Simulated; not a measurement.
# MoSeS monolayer, Janus: phonon inputs changed, part 2 of 2

Which inputs matter for the phonons of MoSeS monolayer, Janus, and which break the run?

DFT PBEsol, scalar-relativistic, plane waves, PAW.

So far, highest frequency on the path or at a solved wavevector (cm⁻¹): step 3 (the dispersion) 442.

**4. Test: a larger cell**

The change under test: a larger cell. A larger cell should soften most modes. Against the base run the input also has a 2×2×1 q mesh, its own field response in place of the typed tensors and a cap on SCF iterations.

Contents of input.yaml:

```yaml
crystal:
  lattice:
    - [3.3953006571, 0.0, 0.0]
    - [-1.6976503285, 2.9404166225, 0.0]
    - [0.0, 0.0, 32.224]
  atoms:
    - { symbol: Mo, position: [0.3333333333, 0.6666666667, 0.3297471743] }
    - { symbol: S, position: [0.6666666667, 0.3333333333, 0.3798935464] }
    - { symbol: Se, position: [0.6666666667, 0.3333333333, 0.2739119109] }
  periodic: [true, true, false]
kpoints:
  mp_grid: { grid: [12, 12, 1] }
hamiltonian:
  xc: pbesol
scf:
  occupations: { method: fixed }
  max_iter: 50
output:
  eigenvalues: true
phonons:
  method: dfpt
  dielectric: true
  qmesh: [2, 2, 1]
  temperatures: { t_max: 1000, t_step: 50 }
  qpath:
    path:
      - [0.0, 0.0, 0.0]
      - [0.5, 0.0, 0.0]
      - [0.33333333, 0.33333333, 0.0]
      - [0.0, 0.0, 0.0]
    npoints: 10
  isolated: true
```

The run is started by

```sh
$ dft run input.yaml --threads 8 --pin off --max-ram 14336MiB --backend cpu --events-out ev --progress --plain --runs-dir out
```

Numbers of over 12 decimals in the logs are rounded to 6 here.

The log of the run:

```text
[...]
Crystal: 3 atoms, lattice volume = 321.711 Å³
Basis set: ecut = 420 eV, 6311 PW (Γ), exchange–correlation on 48×48×432 points (8 copies of the dense FFT grid, shifted against one another)
Bands: 22, of which v1, the nominal top of the filled ones, is band 18 counted from 1 (17 counted from 0)
Symmetry: 6 space group operations
k-points: 43 of 144 (irreducible under 2 space group operations, time reversal used)
[...]
SCF iter   1: F=—  HF=-11208.387091 eV  |F-HF|=—  |Δ(HF+E_count)|=         —  Δρ=3.19e-3  dr2=1.61e-1  ethr=1.77e-3  ⟨swp⟩=7.3  Hψ=5192  notcnv=0  defer=78
[...]
SCF iter  11: F=-11208.379622 eV  HF=-11208.379622 eV  |F-HF|=1.37e-9  |Δ(HF+E_count)|=   7.40e-9  Δρ=1.03e-7  dr2=9.11e-11  ethr=1.00e-12  ⟨swp⟩=16.0  Hψ=9223  notcnv=0
SCF 1 converged in 11 iterations: F = -11208.379622 eV  dr2 = 9.11e-11
[...]
Bands: 19, of which v1, the nominal top of the filled ones, is band 18 counted from 1 (17 counted from 0)
k-points: 42 of 144 (irreducible under 2 space group operations, time reversal used)
[...]
Eigensolver: Dense (42 Hₖ)
SCF iter   1: F=—  HF=-11208.370296 eV  |F-HF|=—  |Δ(HF+E_count)|=         —  Δρ=7.12e-5  dr2=3.67e-6  ethr=1.00e-1
[...]
SCF iter   5: F=-11208.370299 eV  HF=-11208.370299 eV  |F-HF|=2.58e-9  |Δ(HF+E_count)|=   3.55e-9  Δρ=1.01e-6  dr2=8.58e-9  ethr=4.80e-10
SCF 1 converged in 5 iterations: F = -11208.370299 eV  dr2 = 8.58e-9
[...]
SCF converged after 11 iterations
Free energy (F): -11208.379622 eV
[...]
Internal energy: -11208.379622 eV  (E = F + TS)
E sigma→0 (E₀):  -11208.379622 eV
Fermi energy:    -5.690693 eV
[...]
--- Band table (eV; the first three rows and the last of 43) ---
  k-point 0: bands = [... 14 lower, -7.4446, -6.7281, -6.7281, -5.7317, -3.3618, -3.3618, -3.1919, -3.1919]
  k-point 1: bands = [... 14 lower, -7.5743, -6.8375, -6.7116, -5.7733, -3.5406, -3.4736, -3.3488, -3.1830]
  k-point 2: bands = [... 14 lower, -7.6140, -7.0225, -6.8169, -5.9601, -3.9729, -3.5847, -3.5636, -2.9291]
  k-point 42: bands = [... 14 lower, -8.5001, -8.1714, -7.3117, -6.0455, -4.0616, -3.5934, -3.1900, -2.1941]
[...]
ASR residual: 1.732e-4 → 0.000e0 eV/Å²; symmetrization residual: 1.012e-5 eV/Å²
  ASR residual per site (eV/Å²): 1.73e-4 1.62e-4 8.91e-5
  Γ frequencies (cm⁻¹): 0.00 0.00 0.00 158.84 158.84 223.49 270.37 270.37 345.81
  ε∞ (high-frequency dielectric tensor):
        4.291031    -0.000000     0.000000
        0.000000     4.291031    -0.000000
        0.000000    -0.000000     1.169252
[...]
8.439205    -0.000000     0.000000
        0.000000     8.439205    -0.000000
        0.000000    -0.000000     0.434014
[...]
Born effective charges Z* (e; rows j = field, columns β = displacement):
    site 0:
        -1.12235   -0.00000   -0.00000
        -0.00000   -1.12235    0.00000
         0.00000    0.00000   -0.03558
    site 1:
         0.31361    0.00000    0.00000
         0.00000    0.31361   -0.00000
         0.00000   -0.00000    0.01465
    site 2:
         0.80873    0.00000   -0.00000
         0.00000    0.80873    0.00000
        -0.00000    0.00000    0.02093
  Z* charge neutrality: 1.062e-3 e pre-enforcement
  solved inside a basis spanned on kpoints, on 12×12×1 k-points, its susceptibility summed on 16×16×1: ε∞ is read to err by 1.7e-2, Z* by 1.7e-2 e (field_mesh: kpoints solves on kpoints); Z* is corrected for what the basis lacks
  optical modes at Γ without the LO–TO term, one row a degenerate level:
      ω (cm⁻¹)  modes    IR ((D/Å)²/amu)
        158.84      2             0.3127
        223.49      1             0.0001
        270.37      2             0.8168
        345.81      1             0.0004
--- Phonons (arbitrary-q DFPT): 2 irreducible q on the 2×2×1 mesh ---
[...]
interpolated dispersion: 31 rows × 9 modes
[...]
```

Run time: 1.8 min. Hardware: 8 threads of Arm Neoverse V1, shared host; peak memory 1.8 GiB.

The run finished. A setting was moved off its sound value on purpose, so it serves as a test and not as the result.

The fault put into the input: a cell 6 % too long on each side.

**5. Test: Fermi-Dirac smearing 0.25 eV**

The change under test: Fermi-Dirac smearing 0.25 eV. Smearing changes how the states near the Fermi level or the gap screen a displacement. Against the base run the input also has a 2×2×1 q mesh and no typed dielectric and Born tensors.

Edit input.yaml of step 4 so:

```diff
@@ -2,5 +2,5 @@
   lattice:
-    - [3.3953006571, 0.0, 0.0]
-    - [-1.6976503285, 2.9404166225, 0.0]
-    - [0.0, 0.0, 32.224]
+    - [3.2031138274, 0.0, 0.0]
+    - [-1.6015569137, 2.7739779458, 0.0]
+    - [0.0, 0.0, 30.4]
   atoms:
@@ -15,4 +15,3 @@
 scf:
-  occupations: { method: fixed }
-  max_iter: 50
+  occupations: { method: fermi_dirac, width: 0.25 }
 output:
@@ -21,3 +20,2 @@
   method: dfpt
-  dielectric: true
   qmesh: [2, 2, 1]
@@ -31,2 +29 @@
     npoints: 10
-  isolated: true
```

The log of the run:

```text
band count auto-derived: 26 (N_el = 36.0; filled up to band 18; 22 by the electrons, moments and atoms)
[...]
Crystal: 3 atoms, lattice volume = 270.115 Å³
Basis set: ecut = 420 eV, 5333 PW (Γ), exchange–correlation on 48×48×432 points (8 copies of the dense FFT grid, shifted against one another)
Bands: 26, of which v1, the nominal top of the filled ones, is band 18 counted from 1 (17 counted from 0)
Symmetry: 6 space group operations
k-points: 19 of 144 (time reversal used)
[...]
SCF iter   1: F=—  HF=-11209.066898 eV  |F-HF|=—  |Δ(HF+E_count)|=         —  Δρ=3.74e-3  dr2=2.55e-1  ethr=1.77e-3  ⟨swp⟩=13.9  Hψ=3993  notcnv=0
[...]
SCF iter  14: F=-11209.052808 eV  HF=-11209.052808 eV  |F-HF|=8.00e-11  |Δ(HF+E_count)|=  1.82e-11  Δρ=1.47e-8  dr2=4.31e-13  ethr=1.00e-12  ⟨swp⟩=16.3  Hψ=3241  notcnv=0
SCF 1 converged in 14 iterations: F = -11209.052808 eV  dr2 = 4.31e-13
[...]
SCF converged after 14 iterations
Free energy (F): -11209.052808 eV
[...]
Internal energy: -11209.000154 eV  (E = F + TS)
E sigma→0 (E₀):  -11209.026481 eV
Entropy (-TS):   -0.052654 eV (-17.551 meV/atom)
Fermi energy:    -4.878625 eV
[...]
--- Band table (eV; the first three rows and the last of 19) ---
  k-point 0: bands = [... 14 lower, -7.6731, -6.8392, -6.8392, -5.7574, -2.7305, -2.7305, -2.3640, -2.3640, ... 4 higher]
  k-point 1: bands = [... 14 lower, -7.8812, -6.9814, -6.7600, -5.7824, -2.9245, -2.7868, -2.6343, -2.4367, ... 4 higher]
  k-point 2: bands = [... 14 lower, -7.9148, -7.2205, -6.8102, -5.9690, -3.4834, -3.0129, -2.8887, -2.1398, ... 4 higher]
  k-point 18: bands = [... 14 lower, -9.1626, -8.6539, -7.8189, -5.6850, -3.9832, -2.8399, -2.1979, -0.8131, ... 4 higher]
  ° read free of the cell's end (the report's vacuum.weakly_bound_levels)
[...]
ASR residual: 3.040e-4 → 0.000e0 eV/Å²; symmetrization residual: 1.240e-5 eV/Å²
  ASR residual per site (eV/Å²): 3.04e-4 3.48e-5 3.16e-5
  Γ frequencies (cm⁻¹): 0.00 0.00 0.00 206.00 206.00 288.48 353.09 353.09 436.51
--- Phonons (arbitrary-q DFPT): 2 irreducible q on the 2×2×1 mesh ---
[...]
interpolated dispersion: 31 rows × 9 modes
[...]
```

Run time: 81 s. Hardware: 8 threads; peak memory 1.5 GiB; 10 min of CPU time.

This step gave:

```
gap on the k-mesh                                          : 1.702 eV
sum-rule residual before enforcement                       : 3.04e-4 eV/Å²
highest frequency on the path or at a solved wavevector    : 436.5 cm⁻¹
mean frequency                                             : 245.3 cm⁻¹
highest optical mode at the zone centre (no LO-TO term)    : 436.5 cm⁻¹
lowest optical zone-centre mode                            : 206 cm⁻¹
lowest mode on the q mesh (acoustic modes at Γ apart)      : 123.6 cm⁻¹
edges of the widest gap between branches, on path and mesh : 288.5, 339.5 cm⁻¹
```

Frequencies (cm⁻¹) solved at each irreducible wavevector; negative means imaginary. Frequencies by wavevector, by row:

| q in reciprocal lattice units | star | mode 1 | mode 2 | mode 3 | mode 4 | mode 5 | mode 6 | mode 7 | mode 8 | mode 9 |
| --- | --- | --- | --- | --- | --- | --- | --- | --- | --- | --- |
| 0 0 0 | 1 | 0 | 0 | 0 | 206 | 206 | 288.5 | 353.1 | 353.1 | 436.5 |
| 0 -0.5 0 | 3 | 123.6 | 145.8 | 179.1 | 231 | 244.1 | 278.4 | 339.5 | 352.9 | 378.9 |

Without the LO-TO term. Patterns of degenerate modes are one choice out of their space. The modes at Γ (shares of kinetic energy by element, %):

| mode | frequency (cm⁻¹) | symmetry | Mo % | S % | Se % |
| --- | --- | --- | --- | --- | --- |
| 1 | 0.0 | acoustic | 46 | 15 | 38 |
| 2 | 0.0 | acoustic | 46 | 15 | 38 |
| 3 | 0.0 | acoustic | 46 | 15 | 38 |
| 4 | 206.0 | E | 15 | 28 | 58 |
| 5 | 206.0 | E | 15 | 28 | 58 |
| 6 | 288.5 | A1 | 20 | 19 | 60 |
| 7 | 353.1 | E | 39 | 57 | 4 |
| 8 | 353.1 | E | 39 | 57 | 4 |
| 9 | 436.5 | A1 | 33 | 65 | 2 |

With Fermi-Dirac smearing 0.25 eV the modes at Γ move by up to 5.6 cm⁻¹.

**6. Results**

| Property | Result |
| --- | --- |
| highest optical mode at the zone centre (no LO-TO term), base | 442 cm⁻¹ |
| lowest optical zone-centre mode, base | 207 cm⁻¹ |
| highest optical mode at the zone centre (no LO-TO term), Fermi-Dirac smearing 0.25 eV | 437 cm⁻¹ |
| lowest optical zone-centre mode, Fermi-Dirac smearing 0.25 eV | 206 cm⁻¹ |

**Reading.** Of the tests that ran, the largest move (96.2 cm⁻¹) comes with a larger cell. With a larger cell the modes at Γ move by up to 96.2 cm⁻¹, and the result is not to be trusted. With Fermi-Dirac smearing 0.25 eV the modes at Γ move by up to 5.6 cm⁻¹. In a sheet or slab the interpolated bending branch near Γ is rough, since the rotational sum rule isn't imposed. Dielectric tensors refer to the cell with its vacuum. The program warns that the interpolation holds no quadrupole term, so branches close to Γ can be off in this crystal. The starting cell was built on a prototype and not taken from a measurement. These are harmonic frequencies at zero temperature: anharmonic shifts, linewidths and thermal expansion are left out.

[Logs are printed without paths, hosts, clocks, repeated set-up lines and the standing remarks that a program may print on its own settings, such as how far it seeks lower states.]

[Hosts, paths, dates, database ids (printed as entryN), source tags and the programs' standing remarks are cut or masked in the printed files.]
